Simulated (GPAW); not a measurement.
```
! title: 1T-VSeTe monolayer: simulated STM images
! method: GPAW, PAW setups; slab in vacuum (and 1 further level or step)
! program: GPAW 26.7.0
! settings of one run: mode pw, cutoff 400 eV, PBE, k mesh (9, 9), fermi-dirac smearing, smearing width 0.05 eV, nbands 160, dipole on, probe 6.8 Å, height 3 Å, vac 9 Å, STM (-1.5, 2) V, collinear spin, starting moments 0 1 0 μB
! cost: 2 runs, 9.1 min in all on 1 thread of AMD EPYC 7R13 (Zen 3), shared host (the runs of this entry)
! notes: The images are of Tersoff-Hamann type: an s-wave tip, no tip-sample forces, heights closer than in a microscope. The relaxation of atoms and cell ran in a fully periodic cell without the dipole layer, so the atoms of this polar layer felt a small spurious field. One magnetic start was tried; another order may lie lower. The layer’s cell and atoms come from the relaxation; spin-orbit coupling and temperature are left out.
! work function, upper and lower face: 5.029 and 4.499 eV
! dipole along the normal: -0.0310 e Å
! corrugation at -1.5 V: 0.518 Å
! corrugation at 2 V: 0.264 Å
CELL_PARAMETERS angstrom
3.48872 0.00000 0.00000
-1.74436 3.02132 0.00000
0.00000 0.00000 21.29280
ATOMIC_POSITIONS crystal
Te 0.66667 0.33333 0.42268
V 0.00000 0.00000 0.50869
Se 0.33333 0.66667 0.57732
```

[Logs are printed without paths, hosts, clocks, repeated set-up lines and the standing remarks that a program may print on its own settings, such as how far it seeks lower states.]

[Hosts, paths, dates, database ids (printed as entryN), source tags and the programs' standing remarks are cut or masked in the printed files.]
